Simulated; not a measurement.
# ZrN/AlN/Zr: conductance against the thickness of the layer, part 3 of 6

How fast does the current through ZrN/AlN/Zr fall with each added layer? The lower electrode is ZrN rock salt(111), the upper one Zr hcp(0001); the barrier is AlN wurtzite(0001) (whole bilayers). In the first transport cell, after relaxation, the nearest pair of electrode and barrier is Zr–N at 2.17 Å, along the normal, at the lower face and Zr–N at 2.87 Å, along the normal, at the upper one. All share a net of side 3.253 Å, which strains the lower electrode by +0.0 %, the upper one by +0.7 % and the barrier by +3.9 %, against typed lattice constants near PBE's. The first steps treat the bulk electrodes alone.

PBE DFT, plane waves, PAW files (the session's first sound run).

So far. Step 4 (Relaxation): The largest force component on a free atom ends at 0.019 eV/Å. At one or more of this run's solves the program warned of density in the dipole ramp over its bound, where dipole, forces and levels can be off.

### 5. T(E) of the junction

This step: PBE DFT, plane waves, PAW files; ballistic transmission by layer matching between semi-infinite leads.

System of this step: ZrN/AlN/Zr. The cell holds 34 atoms: 19 Zr, 11 N and 4 Al. Cell: a = 3.253 Å, b = 3.253 Å, c = 70.438 Å, α = 90.0°, β = 90.0°, γ = 120.0°. Regions: left electrode, 15 atoms (8 Zr and 7 N); barrier, 8 atoms (4 N and 4 Al); right electrode, 11 atoms (11 Zr). Vacuum lies along c.

The relaxed core is set between ideal electrode layers (this cell holds 8 atomic planes between the electrodes; where that differs from the relaxed slab, whole periods were copied in or cut out without a new relaxation), which the solver continues as semi-infinite leads. A wide energy window on a coarse mesh (12×12) shows where the Fermi level lies against the barrier's bands; the projected density of states shows how far the metals' states reach in.

The input, input.yaml:

```yaml
crystal:
  lattice:
    - [3.253, 0.0, 0.0]
    - [-1.6265, 2.8171806385, 0.0]
    - [0.0, 0.0, 70.4379615103]
  atoms:
    - { symbol: Zr, position: [0.33333333, 0.66666667, 0.0993782309] }
    - { symbol: "N", position: [0.66666667, 0.33333333, 0.1181893095] }
    - { symbol: Zr, position: [0.0, 0.0, 0.1370003881] }
    - { symbol: "N", position: [0.33333333, 0.66666667, 0.1558114667] }
    - { symbol: Zr, position: [0.66666667, 0.33333333, 0.1746225453] }
    - { symbol: "N", position: [0.0, 0.0, 0.1934336238] }
    - { symbol: Zr, position: [0.33333333, 0.66666667, 0.2122447024] }
    - { symbol: "N", position: [0.66666667, 0.33333333, 0.231055781] }
    - { symbol: Zr, position: [0.0, 0.0, 0.2498668596] }
    - { symbol: "N", position: [0.33333333, 0.66666667, 0.2686779382] }
    - { symbol: Zr, position: [0.66666667, 0.33333333, 0.2874890168] }
    - { symbol: "N", position: [0.0, 0.0, 0.3063000954] }
    - { symbol: Zr, position: [0.33333333, 0.66666667, 0.325111174] }
    - { symbol: "N", position: [0.66666667, 0.33333333, 0.3439222526] }
    - { symbol: Zr, position: [0.0, 0.0, 0.359973405] }
    - { symbol: "N", position: [0.0, 0.0, 0.3908119665] }
    - { symbol: Al, position: [0.33333333, 0.66666667, 0.3976220523] }
    - { symbol: "N", position: [0.33333333, 0.66666667, 0.4249123086] }
    - { symbol: Al, position: [0.0, 0.0, 0.4322753586] }
    - { symbol: "N", position: [0.0, 0.0, 0.4596077151] }
    - { symbol: Al, position: [0.33333333, 0.66666667, 0.4670467985] }
    - { symbol: "N", position: [0.33333333, 0.66666667, 0.4943457397] }
    - { symbol: Al, position: [0.0, 0.0, 0.5020439526] }
    - { symbol: Zr, position: [0.33333333, 0.66666667, 0.535155873] }
    - { symbol: Zr, position: [0.0, 0.0, 0.5716445021] }
    - { symbol: Zr, position: [0.33333333, 0.66666667, 0.6081975318] }
    - { symbol: Zr, position: [0.0, 0.0, 0.6447505614] }
    - { symbol: Zr, position: [0.33333333, 0.66666667, 0.6813035911] }
    - { symbol: Zr, position: [0.0, 0.0, 0.7178566208] }
    - { symbol: Zr, position: [0.33333333, 0.66666667, 0.7544096505] }
    - { symbol: Zr, position: [0.0, 0.0, 0.7909626801] }
    - { symbol: Zr, position: [0.33333333, 0.66666667, 0.8275157098] }
    - { symbol: Zr, position: [0.0, 0.0, 0.8640687395] }
    - { symbol: Zr, position: [0.33333333, 0.66666667, 0.9006217691] }
kpoints:
  mp_grid: { grid: [12, 12, 1] }
scf:
  occupations: { method: fermi_dirac, width: 0.1 }
  max_iter: 150
hamiltonian:
  xc: pbe
output:
  transmission:
    kmesh: [12, 12]
    e_range: [-4, 2]
    de: 0.1
    leads: [[6, 8], [28, 30]]
  dos: { projected: true, e_range: [-6, 5], de: 0.05 }
  write_potential: true
  write_density: true
  volumetric_format: npy
  elf: true
```

Command:

```bash
> dft run input.yaml --threads 4 --pin off --max-ram 12288MiB --backend cpu --events-out ev --progress --plain --runs-dir out
```

Numbers of over 12 decimals in the logs are rounded to 6 here.

The log of the run:

```text
[...]
Crystal: 34 atoms, lattice volume = 645.514 Å³
Basis set: ecut = 420 eV, 12859 PW (Γ)
Bands: 182, of which v1, the nominal top of the filled ones, is band 148 counted from 1 (147 counted from 0)
Symmetry: 6 space group operations
[...]
k-points: 19 of 144 (time reversal used)
[...]
SCF iter   1: F=—  HF=-85900.300925 eV  |F-HF|=—  |Δ(HF+E_count)|=         —  Δρ=1.38e-2  dr2=6.88e2  ethr=1.77e-3  ⟨swp⟩=7.7  Hψ=15040  notcnv=0
[...]
SCF iter  10: F=-85899.212584 eV  HF=-85899.212585 eV  |F-HF|=1.70e-8  |Δ(HF+E_count)|=   6.05e-9  Δρ=1.40e-6  dr2=2.45e-8  ethr=3.39e-11  ⟨swp⟩=18.6  Hψ=9986  notcnv=0
SCF 1 converged in 10 iterations: F = -85899.212584 eV  dr2 = 2.45e-8
[...]
transmission: 116 of 1159 steps passed
transmission: 232 of 1159 steps passed
[...]
transmission: 1159 of 1159 steps passed
WARN: The output density's exchange-correlation potential varies sharply where the density is thin. Do not read a vacuum level from v_tot or v_xc, or from such a field of the output density. On a cell that repeats whose density bears no net charge and no dipole along the vacuum's axis use v_es (v_loc + v_h of the components); under efield.dipole_correction with no amplitude use v_es + v_field, which holds any externa [...]
SCF converged after 10 iterations
Free energy (F): -85899.212584 eV
[...]
Internal energy: -85898.523692 eV  (E = F + TS)
E sigma→0 (E₀):  -85898.868138 eV
Entropy (-TS):   -0.688892 eV (-20.262 meV/atom)
Fermi energy:    11.206231 eV
[...]
--- Band table (eV; the first three rows and the last of 19) ---
  k-point 0: bands = [... 144 lower, 11.5583, 11.5742, 11.5742, 11.7140, 11.8066, 11.8519, 11.9022, 11.9022, ... 30 higher]
  k-point 1: bands = [... 144 lower, 11.4033, 11.4678, 11.6472, 11.6638, 11.6791, 11.7235, 11.7246, 11.7361, ... 30 higher]
  k-point 2: bands = [... 144 lower, 11.1658, 11.1947, 11.3570, 11.3720, 11.4371, 11.5262, 11.5682, 11.5952, ... 30 higher]
  k-point 18: bands = [... 144 lower, 10.9779, 11.1651, 11.1923, 11.2129, 11.2367, 11.2971, 11.3153, 11.3372, ... 30 higher]
--- Transmission ---
  basis      : 85 plane waves across, 61 finite elements along
  points     : 19, standing for a mesh of 12 x 12
  energies   : 61 from -4.000000 to 2.000000 eV about the Fermi level, 0.100000 eV apart; the leads are filled to 0.000000 eV, and channels, transmission and decay are at 0.000000 eV
  crystal 0  : Zr1N1, at the sites [6, 8], period 2.6500 Å, over 18.55 Å; its Hamiltonian steps by up to 27.7 meV: too much for a lead, lay more layers or, if its atoms are ordered, name the step of that order
    offset         : up to 0.0000 Å between an atom of the period and one for which it stands
    channels       : 1.375000e0 a spin
    conductance    : none, the energies end too early or step too widely for 300 K: set another output.transmission.e_range or a lower de, or, where they end at an eighth of basis.ecutwfc, a higher one
    slowest decay  : 0.3120 /Å at (0.3333, 0.3333)
  crystal 1  : Zr2, at the sites [28, 30], period 5.1494 Å, over 28.32 Å; its Hamiltonian steps by up to 23.2 meV
[...]
channels       : 7.777778e-1 a spin
[...]
slowest decay  : 0.0703 /Å at (0.1667, 0.1667)
  junction   : crystal 0 to crystal 1, 17.45 to 46.00 Å
    transmission   : 1.256599e-3 a spin
[...]
```

Run time: 2.5 min. Hardware: 4 threads of Intel Xeon Platinum 8375C at 2.90GHz (Ice Lake), shared host; peak memory 4 GiB.

Numbers from this step:

```
free energy                                         : -85899.2126 eV
Fermi energy                                        : 11.21 eV
level to which the leads are filled                 : 0 eV from the Fermi level
transmission at the Fermi level (a spin, zone mean) : 0.001257
channels of the lower lead                          : 1.375
channels of the upper lead                          : 0.7778
potential step in the lower lead                    : 27.7 meV
potential step in the upper lead                    : 23.2 meV
```

One spin. The transmission, zone mean by energy, zero at the Fermi level:

| energy (eV) | transmission, zone mean |
| --- | --- |
| -4.00 | 0.0486 |
| -3.70 | 0.0474 |
| -3.40 | 0.0276 |
| -3.10 | 0.00149 |
| -2.90 | 0.00790 |
| -2.60 | 4.6e-4 |
| -2.30 | 0.00209 |
| -2.00 | 4.3e-4 |
| -1.70 | 1.0e-4 |
| -1.40 | 0.00140 |
| -1.10 | 4.7e-4 |
| -0.90 | 3.2e-4 |
| -0.60 | 3.8e-4 |
| -0.30 | 1.1e-4 |
| 0.00 | 0.00126 |
| 0.10 | 0.00402 |
| 0.30 | 0.00315 |
| 0.60 | 0.00239 |
| 0.90 | 0.00221 |
| 1.10 | 0.00220 |
| 1.40 | 9.9e-4 |
| 1.70 | 6.9e-4 |
| 2.00 | 0.00534 |

One spin. Table of open channels, zone mean by energy, zero at the Fermi level:

```csv
energy (eV),lower lead,upper lead
-4.00,1.40,0.257
-3.80,1.02,0.257
-3.70,0.938,0.257
-3.50,0.812,0.382
-3.40,0.625,0.382
-3.20,0.208,0.424
-3.00,0.167,0.424
-2.90,0.208,0.708
-2.70,0.125,0.792
-2.50,0.188,1.04
-2.40,0.271,0.875
-2.20,0.312,0.625
-2.10,0.396,0.708
-1.90,0.396,0.785
-1.70,0.438,0.576
-1.60,0.521,0.660
-1.40,0.729,0.743
-1.20,0.729,0.868
-1.10,0.729,1.05
-0.90,0.812,1.52
-0.80,0.896,1.69
-0.60,1.02,1.48
-0.40,1.20,0.646
-0.30,1.21,0.354
-0.10,1.33,0.625
0.00,1.38,0.778
0.10,1.38,0.993
0.20,1.38,1.21
0.40,1.54,1.10
0.50,1.54,1.31
0.70,1.62,1.40
0.90,1.71,1.24
1.00,1.79,1.36
1.20,1.71,1.43
1.40,2,1.43
1.50,1.88,1.16
1.70,1.72,1.10
1.80,1.76,1.09
2.00,2.06,1.03
```

Transmission over k1 and k2. At 0.0000 eV from the Fermi level.

Values in units of 1e-2, 12 rows by 12 columns:
```
0.0 0.0 0.0 0.0 0.0 0.0 0.0 0.0 0.1 0.2 0.2 0.1
0.2 0.0 0.0 0.0 0.0 0.0 0.0 0.0 0.2 0.2 0.0 0.2
0.0 0.0 0.0 0.0 0.0 0.0 0.0 0.0 0.0 0.0 0.2 0.2
0.2 0.0 0.0 0.0 0.1 0.0 0.1 0.0 0.0 0.0 0.2 0.1
0.0 0.0 0.0 0.0 0.0 2.1 2.1 0.0 0.0 0.0 0.0 0.0
0.0 0.0 0.0 0.0 0.1 2.1 0.0 2.1 0.1 0.0 0.0 0.0
0.0 0.0 0.0 0.0 0.0 0.0 2.1 2.1 0.0 0.0 0.0 0.0
0.2 0.1 0.2 0.0 0.0 0.0 0.1 0.0 0.1 0.0 0.0 0.0
0.0 0.2 0.2 0.0 0.0 0.0 0.0 0.0 0.0 0.0 0.0 0.0
0.2 0.2 0.0 0.2 0.2 0.0 0.0 0.0 0.0 0.0 0.0 0.0
0.0 0.1 0.2 0.2 0.1 0.0 0.0 0.0 0.0 0.0 0.0 0.0
0.0 0.0 0.2 0.0 0.2 0.0 0.0 0.0 0.2 0.0 0.2 0.0
```
Columns: k1 (b1) from -0.5 to 0.417; rows upwards: k2 (b2) from -0.5 to 0.417.

Open channels of the lower lead over k1 and k2. At 0.0000 eV from the Fermi level.

Ten even steps from '_' (0.00) to '@' (3.00):
```
------****--------------
--------**----------__--
****----****----****----
--******--**--******----
------****@@@@****------
----------@@@@@@--------
--------****@@@@****----
------******--**--******
**----****----****----**
----__----------**------
----------------****----
------**----------**----
```
Columns: k1 (b1) from -0.5 to 0.417; rows upwards: k2 (b2) from -0.5 to 0.417.

Open channels of the upper lead over k1 and k2. At 0.0000 eV from the Fermi level.

Ten even steps from '0' (0.00) to '9' (2.00):
```
000000009999
900000009999
900000000999
900099900099
000099990000
000099099000
000009999000
999000999000
999900000000
999990000000
099990000000
009990009990
```
Columns: k1 (b1) from -0.5 to 0.417; rows upwards: k2 (b2) from -0.5 to 0.417.

Projected DOS an atom over height of the atomic layer and energy from the Fermi level. Layers: Zr N Zr N Zr N Zr N Zr N Zr N Zr N Zr N Al N Al N Al N Al Zr Zr Zr Zr Zr Zr Zr Zr Zr Zr Zr; projections on atoms miss part of the total, and the computed bands can run out at the top of the range; a column is the mean of 3 neighbouring layers, the last of those left over.

Ten even steps from '0' (0.00 states/eV) to '9' (2.45 states/eV), each cell a mean:
```
312120014444
212120016765
211110027777
211110026657
211120015669
311020013238
201110025546
201010026566
100010025545
100010023443
000000025554
000000015554
000001114442
000005212321
000004321110
021203220000
122312220000
333423220000
576842110000
565551110000
343452110000
111121000000
```
Columns: height of the atomic layer (Å) from 8.33 to 63.4 (not evenly spaced); rows upwards: energy from the Fermi level (eV) from -6 to 1.85.

Electrostatic potential energy in the ca plane at fractional y = 0.667, with atoms of Zr and N and Al within 0.2 Å of it. With pseudopotentials it is smooth inside the atoms' cores, unlike the true potential.

Ten even steps from '0' (-57 eV) to '9' (13 eV), each cell a mean:
```
99999889999999999988899999999998778999999999
99999889999999999988899999999998778999999999
99999999999989999999999988899998889999888899
78987799998777899779999753368999999998533689
77841389997788786127998610037999999996100379
77830289997788785116998510037999999986000379
78976799998777898668999742268999999997422689
89999999999888999999999987789999889999877899
```
Columns run along c (16.0 Å, from fractional 0.41 to 0.63 of the cell; values clipped at the 3rd and 97th percentile), rows up along a (3.3 Å). Atoms in or near the plane, at fractional coordinates: N at (0.42, 0.33), Al at (0.47, 0.33), N at (0.49, 0.33), Zr at (0.54, 0.33), Zr at (0.61, 0.33).

ELF in the ca plane at fractional y = 0.667, with atoms of Zr and N and Al within 0.2 Å of it. It is the smooth field of the valence electrons, not physical close to the nuclei.

Ten even steps from '0' (0.03) to '9' (0.86), each cell a mean:
```
31123321257874101332256531134312431243222343
31012211357875101222256532234312431244222343
21367852146874125776333223212321221221232123
14789984124421368998521378852343333323788523
07984795111000499558621684683377766526846843
07973695100000599448621683683378777526836843
05898984113310379898521388862354334423888623
22478862136773136886432234322322221221243212
```
Columns run along c (16.0 Å, from fractional 0.41 to 0.63 of the cell), rows up along a (3.3 Å). Atoms in or near the plane, at fractional coordinates: N at (0.42, 0.33), Al at (0.47, 0.33), N at (0.49, 0.33), Zr at (0.54, 0.33), Zr at (0.61, 0.33).

Valence density in the ca plane at fractional y = 0.667, with atoms of Zr and N and Al within 0.2 Å of it. It is the smooth field of the valence electrons, not physical close to the nuclei.

Values in e/Å³, 5 rows by 16 columns, each cell a mean:
```
0.6 0.5 0.3 0.2 0.5 0.7 0.3 0.3 0.3 0.1 0.2 0.1 0.4 0.2 0.1 0.2
0.4 0.3 0.4 0.5 0.4 0.4 0.2 0.3 0.2 0.2 0.4 0.1 0.3 0.2 0.2 0.4
0.3 0.2 1.4 2.8 0.3 0.2 0.1 0.2 0.1 0.8 1.9 0.2 0.1 0.1 1.0 1.8
0.3 0.1 1.8 3.4 0.4 0.2 0.1 0.1 0.1 1.1 2.6 0.3 0.1 0.1 1.4 2.4
0.3 0.2 0.6 1.1 0.3 0.3 0.2 0.2 0.2 0.3 0.7 0.2 0.2 0.2 0.4 0.7
```
Columns run along c (16.0 Å, from fractional 0.28 to 0.51 of the cell), rows up along a (3.3 Å). Atoms in or near the plane, at fractional coordinates: Zr at (0.33, 0.33), Al at (0.40, 0.33), N at (0.42, 0.33), Al at (0.47, 0.33), N at (0.49, 0.33).

At the Fermi level the transmission is 0.0013, as a zone mean for one spin on this coarse mesh. At the Fermi level the layers of this cell's barrier hold from 0.0083 to 0.18 states an eV and atom. In the worse lead the potential repeats within 28 meV, which the program flags as too much for a lead, so G carries that doubt.

(Continued in part 4 of 6.)

[Logs are printed without paths, hosts, clocks, repeated set-up lines and the standing remarks that a program may print on its own settings, such as how far it seeks lower states.]

[Hosts, paths, dates, database ids (printed as entryN), source tags and the programs' standing remarks are cut or masked in the printed files.]
